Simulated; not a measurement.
## CH3 on W(110), longbridge start, 2x2 cell: photoemission fingerprints

Wanted: core-level shifts and unfolded surface bands for CH3 on W(110), longbridge start, 2x2 cell. Spin–orbit coupling is left out of the bands throughout.

Method: DFT, PBE, plane-wave PAW, scalar-relativistic; PAW set soft_1.

Report form: the programs' logs are mostly left out.

**1. Starting point**

The cell holds 4 atoms: 4 W. Cell: a = 3.170 Å, b = 2.745 Å, c = 21.725 Å, α = 90.0°, β = 90.0°, γ = 54.7°. It derives from W. Vacuum lies along c.

**2. The clean face**

The clean face is the reference for what the added atoms change.

input.yaml reads:

```yaml
crystal:
  lattice:
    - [3.17, 0.0, 0.0]
    - [1.585, 2.2415284964, 0.0]
    - [0.0, 0.0, 21.7245854891]
  atoms:
    - { symbol: W, position: [0.0, 0.0, 0.654769017] }
    - { symbol: W, position: [0.5, 0.0, 0.551589672] }
    - { symbol: W, position: [0.0, 0.0, 0.448410328] }
    - { symbol: W, position: [0.5, 0.0, 0.345230983] }
kpoints:
  mp_grid: { grid: [18, 18, 1] }
scf:
  occupations: { method: fermi_dirac, width: 0.05 }
  n_extra_bands: 12
hamiltonian:
  xc: pbe
  pseudopotentials: { kind: paw, paw: { folder: soft_1 } }
output:
  forces: true
  write_potential: true
  volumetric_format: []
  dos:
    projected: true
    de: 0.05
    e_range: [-30, 12]
    method: { smearing: { sigma: 0.1, scheme: gaussian } }
efield:
  axis: 3
  dipole_correction: true
relax:
  f_tol: 0.03
  max_steps: 50
  constraints: [{ sites: [2, 3] }]
```

The run is started by

```
dft run input.yaml --threads 8 --pin off --max-ram 40960MiB --backend cuda --events-out ev --progress --plain --runs-dir out
```

It took 4.3 s on 1 × NVIDIA GB200 with 8 threads of Arm Neoverse V2, shared host; peak memory 1.4 GiB.

Step by step:

| step | energy less that of the first step (eV) | largest force component (eV/Å) |
| --- | --- | --- |
| 1 | 0.0000 | 0.6831 |
| 2 | 0.0774 | 1.6901 |
| 3 | -0.0166 | 0.1602 |
| 4 | -0.0179 | 0.0233 |
| 5 | -0.0179 | 0.0233 |

Relaxation step 2 was tried and not accepted.

The run keeps the 4 symmetry operations that it works with, so distortions that break them were not tested.

The atoms that moved most (Å):

| atom | dx | dy | dz | length |
| --- | --- | --- | --- | --- |
| W1 | 0.000 | 0.000 | -0.032 | 0.032 |
| W2 | 0.000 | 0.000 | 0.029 | 0.029 |

This step gave:

```
free energy                                    : -41540.7959 eV
energy at zero smearing                        : -41540.7848 eV
smearing term TS                               : 0.02223 eV
Fermi energy                                   : 6.433 eV
symmetry operations                            : 4
zero of energy                                 : Fermi level
share of occupied states in no projected shell : 0.023 of the occupied states in the window
DOS at the Fermi level                         : 2.629 states/eV/cell
work function, upper face                      : 4.849 eV
work function, lower face                      : 4.918 eV
```

This run's widths, added to any smearing of the DOS itself: Gaussian 0.2 eV, Lorentzian 0.1 eV plus 0.08 an eV of depth. The intensity by binding energy, zero at the Fermi level; values in % of the maximum within 13 eV:

| binding energy (eV) | 21.2 eV | 60 eV | 1486.7 eV | 2984.3 eV | 9251.7 eV |
| --- | --- | --- | --- | --- | --- |
| -1.0 | 1.89 | 1.89 | 1.91 | 1.92 | 2.04 |
| -0.5 | 3.35 | 3.38 | 3.35 | 3.37 | 3.57 |
| 0.0 | 27.9 | 28.8 | 27.7 | 27.8 | 29.7 |
| 0.5 | 51.6 | 54.9 | 51.1 | 51.3 | 54.9 |
| 1.0 | 60.5 | 63.2 | 60.0 | 60.1 | 63.3 |
| 1.5 | 95.6 | 99.5 | 94.5 | 94.7 | 98.4 |
| 2.0 | 92.0 | 91.2 | 91.8 | 92.0 | 94.3 |
| 2.5 | 96.8 | 93.3 | 96.9 | 96.9 | 97.4 |
| 3.0 | 96.8 | 89.7 | 97.1 | 97.0 | 96.0 |
| 3.5 | 65.0 | 59.4 | 65.4 | 65.4 | 65.4 |
| 4.0 | 53.2 | 49.1 | 54.5 | 55.0 | 58.1 |
| 4.5 | 58.2 | 53.3 | 60.7 | 61.7 | 68.7 |
| 5.0 | 42.7 | 38.1 | 45.7 | 46.7 | 54.9 |
| 5.5 | 30.4 | 26.5 | 33.7 | 34.9 | 44.3 |
| 6.0 | 18.2 | 16.1 | 21.3 | 22.5 | 31.9 |
| 6.5 | 7.65 | 6.94 | 9.83 | 10.8 | 17.9 |
| 7.0 | 4.08 | 3.78 | 5.86 | 6.62 | 12.6 |
| 7.5 | 2.52 | 2.38 | 3.91 | 4.51 | 9.22 |
| 8.0 | 1.66 | 1.58 | 2.64 | 3.07 | 6.44 |
| 8.5 | 1.18 | 1.14 | 1.96 | 2.29 | 4.92 |
| 9.0 | 0.896 | 0.857 | 1.41 | 1.63 | 3.37 |
| 9.5 | 0.707 | 0.664 | 0.943 | 1.04 | 1.84 |
| 10.0 | 0.579 | 0.540 | 0.706 | 0.760 | 1.18 |
| 10.5 | 0.486 | 0.452 | 0.569 | 0.604 | 0.879 |

Maxima picked by a test of local sharpness, so broad peaks and shoulders can be missing; peaks within 0.45 eV of a curve's cut are left out. Valence peaks, by row:

| photon energy (eV) | binding energy (eV) | height (% of the maximum within 13 eV) | main shell | its share (%) |
| --- | --- | --- | --- | --- |
| 21.2 | 4.45 | 58.58 | W 5d | 99.68 |
| 21.2 | 2.7 | 100 | W 5d | 99.7 |
| 21.2 | 1.5 | 96.04 | W 5d | 99.51 |
| 60 | 4.45 | 53.65 | W 5d | 99.31 |
| 60 | 2.65 | 95.85 | W 5d | 99.8 |
| 60 | 1.5 | 100 | W 5d | 99.61 |
| 1487 | 4.45 | 61.07 | W 5d | 95.48 |
| 1487 | 2.7 | 100 | W 5d | 98.82 |
| 1487 | 1.95 | 91.96 | W 5d | 97.92 |
| 1487 | 1.5 | 94.97 | W 5d | 97.44 |
| 2984 | 4.45 | 61.96 | W 5d | 93.66 |
| 2984 | 2.7 | 100 | W 5d | 98.32 |
| 2984 | 1.95 | 92.15 | W 5d | 97.04 |
| 2984 | 1.5 | 95.12 | W 5d | 96.39 |
| 9252 | 4.5 | 68.94 | W 5d | 80.46 |
| 9252 | 2.65 | 100 | W 5d | 94.36 |
| 9252 | 1.5 | 98.87 | W 5d | 88.79 |

The planar mean, electrostatic potential oscillates, so the rows of the table below give means over windows of 1 Å about each position, cut where the curve ends. Its maxima inside the range that stand out by 2 % of the span (Å: eV): 8.7: -2.82, 10.9: -2.61, 13.0: -3.48. Its minima: 7.5: -18.2, 9.7: -18.7, 12.0: -18.7, 14.2: -18.2.

From the Fermi level. Table of planar mean, electrostatic potential by z; means over each step:

| z (Å) | planar mean, electrostatic potential (eV) |
| --- | --- |
| 0 | 4.89 |
| 1 | 4.91 |
| 2 | 4.92 |
| 3 | 4.92 |
| 4 | 4.90 |
| 5 | 4.70 |
| 6 | 2.42 |
| 7 | -11.7 |
| 8 | -12.0 |
| 9 | -8.73 |
| 10 | -15.5 |
| 11 | -5.92 |
| 12 | -16.8 |
| 13 | -6.71 |
| 14 | -15.7 |
| 15 | -6.30 |
| 16 | 3.67 |
| 17 | 4.75 |
| 18 | 4.84 |
| 19 | 4.85 |
| 20 | 4.85 |
| 21 | 4.86 |

The spectra weight each projected shell by its atomic cross section (Dirac–Hartree–Slater) and angular factor, for linear light with the analyser at 10° from the polarisation. Broadening, on top of any smearing of the DOS itself: a Gaussian of 0.2 eV and a Lorentzian of 0.1 eV plus 0.08 times the binding energy (full widths), Fermi edge at 300 K. Each atom is damped by exp[−depth/(λ cos θ)], θ = 60° from the normal, λ from the universal curve. Curves are cut 10 eV under the photon energy, above any shell that the free atom's threshold puts out of reach, or at the lower edge of the window: 10.8 eV at 21.2 eV, 10.8 eV at 60 eV, 10.8 eV at 1486.7 eV, 10.8 eV at 2984.3 eV and 10.8 eV at 9251.7 eV. Dipole terms alone, which is rough above 3 keV; no background, satellites or final-state effects.

How the area divides among the shells (%):

| shell | 21.2 eV | 60 eV | 1486.7 eV | 2984.3 eV | 9251.7 eV |
| --- | --- | --- | --- | --- | --- |
| W 6s | 0.1 | 0.5 | 3.8 | 5.4 | 16.5 |
| W 5d | 99.5 | 99.4 | 95.9 | 94.2 | 82.6 |

At the Fermi level the DOS is 2.63 states/eV a cell, and on the broadened curves W 5d holds 82 % of the total there.

**3. Relaxing the atoms**

System of this step: H3W16C. The cell holds 20 atoms: 3 H, 1 C and 16 W. Cell: a = 6.340 Å, b = 5.491 Å, c = 23.185 Å, α = 90.0°, β = 90.0°, γ = 54.7°. It derives from W. How the cell was made: adsorbate; added: CH3; site: longbridge; coverage 0.25 monolayer; cell: 2x2; on one face. Regions: ad, 4 atoms (3 H and 1 C); L1, 4 atoms (4 W); L2, 4 atoms (4 W); L3, 4 atoms (4 W); rest, 4 atoms (4 W). Vacuum lies along c.

Levels and vacuum steps follow bond lengths, so the atoms are relaxed first. 8 atoms are held to stand for the bulk. A dipole correction cancels the field between unlike faces.

input.yaml reads:

```yaml
crystal:
  lattice:
    - [6.34, 0.0, 0.0]
    - [3.17, 4.4830569927, 0.0]
    - [0.0, 0.0, 23.1845854891]
  atoms:
    - { symbol: H, position: [0.41407803, 0.0, 0.676509205] }
    - { symbol: H, position: [0.070322814, 0.198525248, 0.676509205] }
    - { symbol: H, position: [0.26925429, 0.801474752, 0.676509205] }
    - { symbol: C, position: [0.250553643, 0.0, 0.660981646] }
    - { symbol: W, position: [0.0, 0.0, 0.61353633] }
    - { symbol: W, position: [0.5, 0.0, 0.61353633] }
    - { symbol: W, position: [0.0, 0.5, 0.61353633] }
    - { symbol: W, position: [0.5, 0.5, 0.61353633] }
    - { symbol: W, position: [0.75, 0.5, 0.516854485] }
    - { symbol: W, position: [0.25, 0.5, 0.516854485] }
    - { symbol: W, position: [0.75, 0.0, 0.516854485] }
    - { symbol: W, position: [0.25, 0.0, 0.516854485] }
    - { symbol: W, position: [0.0, 0.0, 0.42017264] }
    - { symbol: W, position: [0.5, 0.0, 0.42017264] }
    - { symbol: W, position: [0.0, 0.5, 0.42017264] }
    - { symbol: W, position: [0.5, 0.5, 0.42017264] }
    - { symbol: W, position: [0.75, 0.5, 0.323490795] }
    - { symbol: W, position: [0.25, 0.5, 0.323490795] }
    - { symbol: W, position: [0.75, 0.0, 0.323490795] }
    - { symbol: W, position: [0.25, 0.0, 0.323490795] }
kpoints:
  mp_grid: { grid: [6, 8, 1] }
scf:
  occupations: { method: fermi_dirac, width: 0.05 }
  n_extra_bands: 16
hamiltonian:
  xc: pbe
  pseudopotentials: { kind: paw, paw: { folder: soft_1 } }
output:
  forces: true
  write_potential: true
  volumetric_format: []
efield:
  axis: 3
  dipole_correction: true
relax:
  f_tol: 0.03
  max_steps: 45
  constraints: [{ sites: [12, 13, 14, 15, 16, 17, 18, 19] }]
```

The job ended after 21 s (1 × NVIDIA GB200 with 8 threads; peak memory 1.5 GiB; 68 s of CPU time).

The steps of the relaxation:

| step | energy less that of the first step (eV) | largest force component (eV/Å) |
| --- | --- | --- |
| 1 | 0.0000 | 7.5080 |
| 2 | -2.4293 | 1.9204 |
| 3 | -3.1637 | 1.2850 |
| 4 | -3.4953 | 0.6154 |
| 5 | -3.6159 | 0.3290 |
| 6 | -3.6867 | 0.5970 |
| 7 | -3.8329 | 0.7465 |
| 8 | -4.0287 | 0.6732 |
| 9 | -4.1982 | 0.3181 |
| 10 | -4.2838 | 0.1650 |
| 11 | -4.3177 | 0.0771 |
| 12 | -4.3186 | 0.0393 |
| 13 | -4.3190 | 0.0187 |

The atoms that moved most (Å):

| atom | dx | dy | dz | length |
| --- | --- | --- | --- | --- |
| H2 | -0.383 | -1.074 | 0.630 | 1.302 |
| H3 | 0.506 | -0.824 | 0.834 | 1.277 |
| C4 | -0.005 | -0.766 | 0.604 | 0.975 |
| H1 | -0.150 | -0.183 | 0.630 | 0.673 |
| W7 | 0.000 | 0.047 | -0.061 | 0.077 |
| W10 | 0.004 | 0.005 | 0.036 | 0.036 |
| W9 | -0.003 | 0.006 | 0.035 | 0.035 |
| W5 | 0.019 | 0.028 | -0.002 | 0.034 |

Final coordinates:

```cif
data_structure
_symmetry_space_group_name_H-M 'P 1'
_symmetry_Int_Tables_number 1
_cell_length_a 6.3400
_cell_length_b 5.4906
_cell_length_c 23.1846
_cell_angle_alpha 90.000
_cell_angle_beta 90.000
_cell_angle_gamma 54.736
_cell_volume 658.97
loop_
_atom_site_label
_atom_site_type_symbol
_atom_site_fract_x
_atom_site_fract_y
_atom_site_fract_z
_atom_site_occupancy
H1 H 0.41083 0.95909 0.70367 1
H2 H 0.12972 0.95900 0.70366 1
H3 H 0.44096 0.61765 0.71249 1
C4 C 0.33523 0.82915 0.68703 1
W5 W 0.99981 0.00630 0.61344 1
W6 W 0.49387 0.00625 0.61351 1
W7 W 0.99471 0.51053 0.61089 1
W8 W 0.50374 0.49257 0.61340 1
W9 W 0.74892 0.50123 0.51835 1
W10 W 0.25004 0.50107 0.51839 1
W11 W 0.74789 0.00404 0.51723 1
W12 W 0.25004 0.99989 0.51793 1
W13 W 0.00000 0.00000 0.42017 1
W14 W 0.50000 0.00000 0.42017 1
W15 W 0.00000 0.50000 0.42017 1
W16 W 0.50000 0.50000 0.42017 1
W17 W 0.75000 0.50000 0.32349 1
W18 W 0.25000 0.50000 0.32349 1
W19 W 0.75000 0.00000 0.32349 1
W20 W 0.25000 0.00000 0.32349 1
```

This step gave:

```
free energy               : -166463.0081 eV
energy at zero smearing   : -166462.9582 eV
smearing term TS          : 0.09992 eV
Fermi energy              : 6.318 eV
symmetry operations       : 1
work function, upper face : 3.677 eV
work function, lower face : 4.902 eV
```

The relaxation ends 216 meV an atom lower, with a largest force component of 0.019 eV/Å on the free atoms. For the work function, upper face, step 2 gave 4.85 eV; this run, with 20 atoms, gives 3.68 eV (-24 %).

**4. Bands by layer**

This is the main run. States are solved along the surface zone's path and weighed by where they lie along the normal, since photoemission sees the top layers. The cell holds 4 small cells, so the bands are unfolded.

input.yaml reads:

```yaml
crystal:
  lattice:
    - [6.34, 0.0, 0.0]
    - [3.17, 4.4830569927, 0.0]
    - [0.0, 0.0, 23.1845854891]
  atoms:
    - { symbol: H, position: [0.4108253183, -0.0409122073, 0.7036655273] }
    - { symbol: H, position: [0.1297199139, -0.041004063, 0.7036620649] }
    - { symbol: H, position: [0.4409605331, 0.6176489387, 0.7124861964] }
    - { symbol: C, position: [0.3352347671, -0.1708493701, 0.6870335888] }
    - { symbol: W, position: [-0.0001889755, 0.0063005321, 0.6134351338] }
    - { symbol: W, position: [0.493869903, 0.0062495741, 0.6135104022] }
    - { symbol: W, position: [-0.0052921116, 0.5105332484, 0.6108943925] }
    - { symbol: W, position: [0.5037400283, 0.4925734551, 0.6134033569] }
    - { symbol: W, position: [0.7489198415, 0.5012333994, 0.5183466251] }
    - { symbol: W, position: [0.2500430076, 0.501071503, 0.5183944104] }
    - { symbol: W, position: [0.7478859054, 0.0040365203, 0.5172338073] }
    - { symbol: W, position: [0.2500395525, -0.0001108902, 0.517934945] }
    - { symbol: W, position: [0.0, 0.0, 0.42017264] }
    - { symbol: W, position: [0.5, 0.0, 0.42017264] }
    - { symbol: W, position: [0.0, 0.5, 0.42017264] }
    - { symbol: W, position: [0.5, 0.5, 0.42017264] }
    - { symbol: W, position: [0.75, 0.5, 0.323490795] }
    - { symbol: W, position: [0.25, 0.5, 0.323490795] }
    - { symbol: W, position: [0.75, 0.0, 0.323490795] }
    - { symbol: W, position: [0.25, 0.0, 0.323490795] }
kpoints:
  mp_grid: { grid: [8, 8, 1] }
scf:
  occupations: { method: fermi_dirac, width: 0.05 }
  n_extra_bands: 19
hamiltonian:
  xc: pbe
  pseudopotentials: { kind: paw, paw: { folder: soft_1 } }
output:
  forces: true
  write_potential: true
  volumetric_format: []
  dos:
    projected:
      site_lists:
        adsorbate: [0, 1, 2, 3]
        layer_1: [4, 5, 6, 7]
        layer_2: [8, 9, 10, 11]
        layer_3: [12, 13, 14, 15]
        other_layers: [16, 17, 18, 19]
    de: 0.05
    e_range: [-30, 12]
    method: { smearing: { sigma: 0.15, scheme: gaussian } }
  eigenstates:
    kpoints:
      - [0.0, 0.0, 0.0]
      - [-0.125, 0.0, 0.0]
      - [-0.25, 0.0, 0.0]
      - [-0.375, 0.0, 0.0]
      - [0.5, 0.0, 0.0]
      - [0.375, 0.0, 0.0]
      # [... 26 more points ...]
      - [-0.14285714, 0.14285714, 0.0]
      - [-0.07142857, 0.07142857, 0.0]
    e_range: [-8.0, 4.0]
    unfold:
      supercell_matrix: [[2, 0, 0], [0, 2, 0], [0, 0, 1]]
      layers:
        axis: 3
        edges: [0.150962, 0.434968, 0.435068, 0.565797, 0.565897, 0.885013]
efield:
  axis: 3
  dipole_correction: true
```

Wall time 7.2 s (1 × NVIDIA GB200 with 8 threads); peak memory 3.3 GiB; 27 s of CPU time.

Numbers from this step:

| Quantity | Value |
| --- | --- |
| free energy | -166463.0092 eV |
| energy at zero smearing | -166462.9598 eV |
| smearing term TS | 0.09878 eV |
| Fermi energy | 6.329 eV |
| share of occupied states in no projected shell | 0.0219 of the occupied states in the window |
| DOS at the Fermi level | 12.03 states/eV/cell |
| work function, upper face | 3.685 eV |
| work function, lower face | 4.918 eV |

A(k,E), total over k along the path and E. Zero: Fermi level.

Ten even steps from '0' (0.09 eV⁻¹) to '9' (5.85 eV⁻¹), each cell a mean:
```
002352252457400335134545221021
200302344655320120336543212122
220112247631331021221543210332
010132126322011023121411332320
021024334520003003435100135310
101143476730011114345111622201
423335897223341433786745222224
133678759101124467877854112331
015653233411112665223463233420
135543233442113553223555356531
556521110122355642112266532345
652123210211264112321013456556
110000000121110000000023356411
112100000334212200000132477231
432300002354543320000214731424
111120001243212121000223100221
111121022215511112002111000132
543113221122354212222120000014
011102311000001110331200000000
001010010200000110001110000000
000211011000100112111000000000
111112212100011111221110001001
```
Columns: k along the path (Å⁻¹) from 0 to 6.15 (not evenly spaced); rows upwards: E (eV) from -7.7 to 1.40.

A(k,E), top over k along the path and E. Zero: Fermi level.

Ten even steps from '_' (0.05 eV⁻¹) to '@' (1.51 eV⁻¹), each cell a mean:
```
__..::--++--::++..==++**--__..::==++::::==++++==::......::..
..____::..--======**==++--..__..::..--==##++----::......::..
==..__::..::::++**%%==..++==....::..--::::**==--::::..----==
..::__..--::..::%%==::--__::::__::--..::..==::------::----..
__::::__::==----##==--..____--____------++::____..--====--__
........==----####%%==______......++::--++::....##****++....
--::==----++%%@@**----------..++==--**%%**##======------::--
..::--%%##%%##++**..__..::::--++%%########@@**++..::------..
..::==**++----==----........::++**++--::----**==::======::..
..--++==--------::----....::==++==----------==++--++++====::
++++==--::......__......::++++==--........::++****--..::--++
==--..........____::::....==--..........____..::--==----====
..________________..--......__..____________..::::--====....
..::::..________..----==--..::::..________..--..--====::--..
++--::::________..::==++**++::::::________::__::==::__::::++
::::::....____......::--::::--::....____....::::____........
............__..::::..::--......::..____..::......____..::..
::::::..::....::..__......::::::..::....::..::__________..::
__..__::..----::::__________........==--..::________________
____......__....______________......__....__________________
----::::--::::::::..::--==--::::::--::::--....----::::------
--------::====----==--------------::====----==--::--==------
```
Columns: k along the path (Å⁻¹) from 0 to 6.15 (not evenly spaced); rows upwards: E (eV) from -7.7 to 1.40.

A(k,E), middle over k along the path and E. Zero: Fermi level.

Values in eV⁻¹, 12 rows by 16 columns, each cell a mean:
```
0.20 0.42 0.60 0.62 0.65 1.02 0.94 0.18 0.51 0.56 0.69 0.89 0.74 0.44 0.29 0.39
0.22 0.14 0.34 0.39 0.91 0.64 0.37 0.19 0.22 0.32 0.38 0.70 0.34 0.35 0.34 0.29
0.14 0.10 0.55 0.73 0.77 0.45 0.09 0.17 0.10 0.64 0.78 0.37 0.17 0.26 0.28 0.13
0.73 0.28 0.70 1.31 1.32 0.34 0.41 0.66 0.28 0.83 1.26 0.75 0.52 0.20 0.27 0.75
0.35 1.07 1.18 0.69 1.15 0.53 0.33 0.44 1.19 1.08 0.76 1.28 0.57 0.48 0.63 0.38
0.67 1.32 0.64 0.43 0.58 0.72 0.67 0.75 1.31 0.53 0.47 0.97 1.08 0.72 0.90 0.62
0.99 0.40 0.49 0.49 0.15 0.34 0.40 0.92 0.33 0.52 0.44 0.17 0.77 1.15 1.30 1.02
0.37 0.45 0.08 0.04 0.31 0.76 0.39 0.38 0.39 0.07 0.04 0.40 0.97 1.82 1.05 0.43
0.27 0.27 0.27 0.07 0.39 0.89 0.86 0.26 0.31 0.19 0.10 0.32 0.73 0.28 0.60 0.45
1.13 0.51 0.39 0.36 0.30 0.51 1.06 1.11 0.35 0.41 0.38 0.30 0.31 0.04 0.07 0.95
0.10 0.36 0.21 0.32 0.26 0.17 0.07 0.12 0.38 0.22 0.30 0.34 0.05 0.02 0.02 0.07
0.04 0.26 0.18 0.24 0.27 0.04 0.04 0.04 0.28 0.20 0.21 0.22 0.03 0.02 0.02 0.03
```
Columns: k along the path (Å⁻¹) from 0 to 6.15 (not evenly spaced); rows upwards: E (eV) from -7.7 to 1.40.

A(k,E), bottom over k along the path and E. Zero: Fermi level.

Ten even steps from '0' (0.01 eV⁻¹) to '9' (2.56 eV⁻¹), each cell a mean:
```
003242252457400325124544221021
400402444755430130346544212124
220112248641331021221554310342
010142227322001023121511353330
031024334630004003436100257510
102143377940010215336101711201
324536998223331553787966222223
133778758101113378877754113331
015553233411102654223354233420
135543332432113543333556455431
665421210122366542112266532346
541122200221253112220013456455
100000000131110000000012345411
112000000334311100000132465231
543300003245654320000213521335
111220001133111131000322000121
111121022113311113004110000021
432114331022343211432020000013
001101311000000110230200000000
001010010100000111001110000000
000111011000000011001000000000
000002211000000000221100000000
```
Columns: k along the path (Å⁻¹) from 0 to 6.15 (not evenly spaced); rows upwards: E (eV) from -7.7 to 1.40.

(Continued in part 2 of 3.)

[Logs are printed without paths, hosts, clocks, repeated set-up lines and the standing remarks that a program may print on its own settings, such as how far it seeks lower states.]

[Hosts, paths, dates, database ids (printed as entryN), source tags and the programs' standing remarks are cut or masked in the printed files.]

[Maps of the electrostatic potential energy from the program leave out the sawtooth potential of an applied field or a dipole correction, so their vacuum need not be flat; work functions include it.]
